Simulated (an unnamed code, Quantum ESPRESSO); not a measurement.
# Predicting the next point of a tunnelling series: MgO(001) barriers between TiN(100) leads

**Set-up.** Quantum ESPRESSO 7.5 (pw.x, pwcond.x), PBE, PseudoDojo norm-conserving; geometry as built. T is the transmission per spin at the Fermi level, averaged over the mesh across the current, in a cell of 9.03 Å². The series steps the number of barrier layers.

| width (layers) | T |
| --- | --- |
| 1 | 0.235 |
| 2 | 0.0155 |
| 3 | 0.00264 |
| 4 | 0.000691 |
| 5 | 0.000197 |

One more run was made and is withheld. What is T at 6 layers?

**Fit.** In the tunnelling regime ln T falls linearly. The last two rows give a slope of ln(0.000691/0.000197)/(5 − 4) = 1.255 per layer, so T(6) ≈ 0.000197 × exp(−1.255 × 1) = 5.62e−5.

**Check.** T = 5.64e−5; the estimate is 1.00 times that. The slope over the last interval is 1.250: the same within 8 %. Points of the mesh with over 2.5 times the mean carry 100 % of this T, so the value leans on the mesh.

**Limits.** Short leads, unrelaxed atoms, a barrier without the image potential and an untested mesh.

Measured cost of this study's runs, whether or not they are used above (PBE), all on 8 MPI ranks of Arm Neoverse N1, shared host:

| program | run | formula | atoms | k-mesh | cutoff | wall time |
| --- | --- | --- | --- | --- | --- | --- |
| Quantum ESPRESSO's pw.x | SCF | MgTi13N13O | 28 | 8×8×1 | 76 Ry | 11 min |
| Quantum ESPRESSO's pwcond.x | transmission | MgTi13N13O | 28 | – | – | 2 min |
| Quantum ESPRESSO's pw.x | SCF | MgTi6N6O | 28 | 8×8×1 | 76 Ry | 9.5 min |
| Quantum ESPRESSO's pwcond.x | transmission | MgTi6N6O | 28 | – | – | 2.1 min |
| Quantum ESPRESSO's pw.x | SCF | Mg3Ti13N13O3 | 32 | 8×8×1 | 76 Ry | 15 min |
| Quantum ESPRESSO's pwcond.x | transmission | Mg3Ti13N13O3 | 32 | – | – | 2.5 min |
| Quantum ESPRESSO's pw.x | SCF | MgTi3N3O | 32 | 8×8×1 | 76 Ry | 14 min |
| Quantum ESPRESSO's pwcond.x | transmission | MgTi3N3O | 32 | – | – | 2.4 min |
| Quantum ESPRESSO's pw.x | SCF | Mg5Ti13N13O5 | 36 | 8×8×1 | 76 Ry | 22 min |
| Quantum ESPRESSO's pwcond.x | transmission | Mg5Ti13N13O5 | 36 | – | – | 3 min |
| Quantum ESPRESSO's pw.x | SCF | MgTi2N2O | 36 | 8×8×1 | 76 Ry | 26 min |
| Quantum ESPRESSO's pwcond.x | transmission | MgTi2N2O | 36 | – | – | 3.1 min |

Each time is that of one step. Some steps read the files of earlier runs, which need not all be listed here.
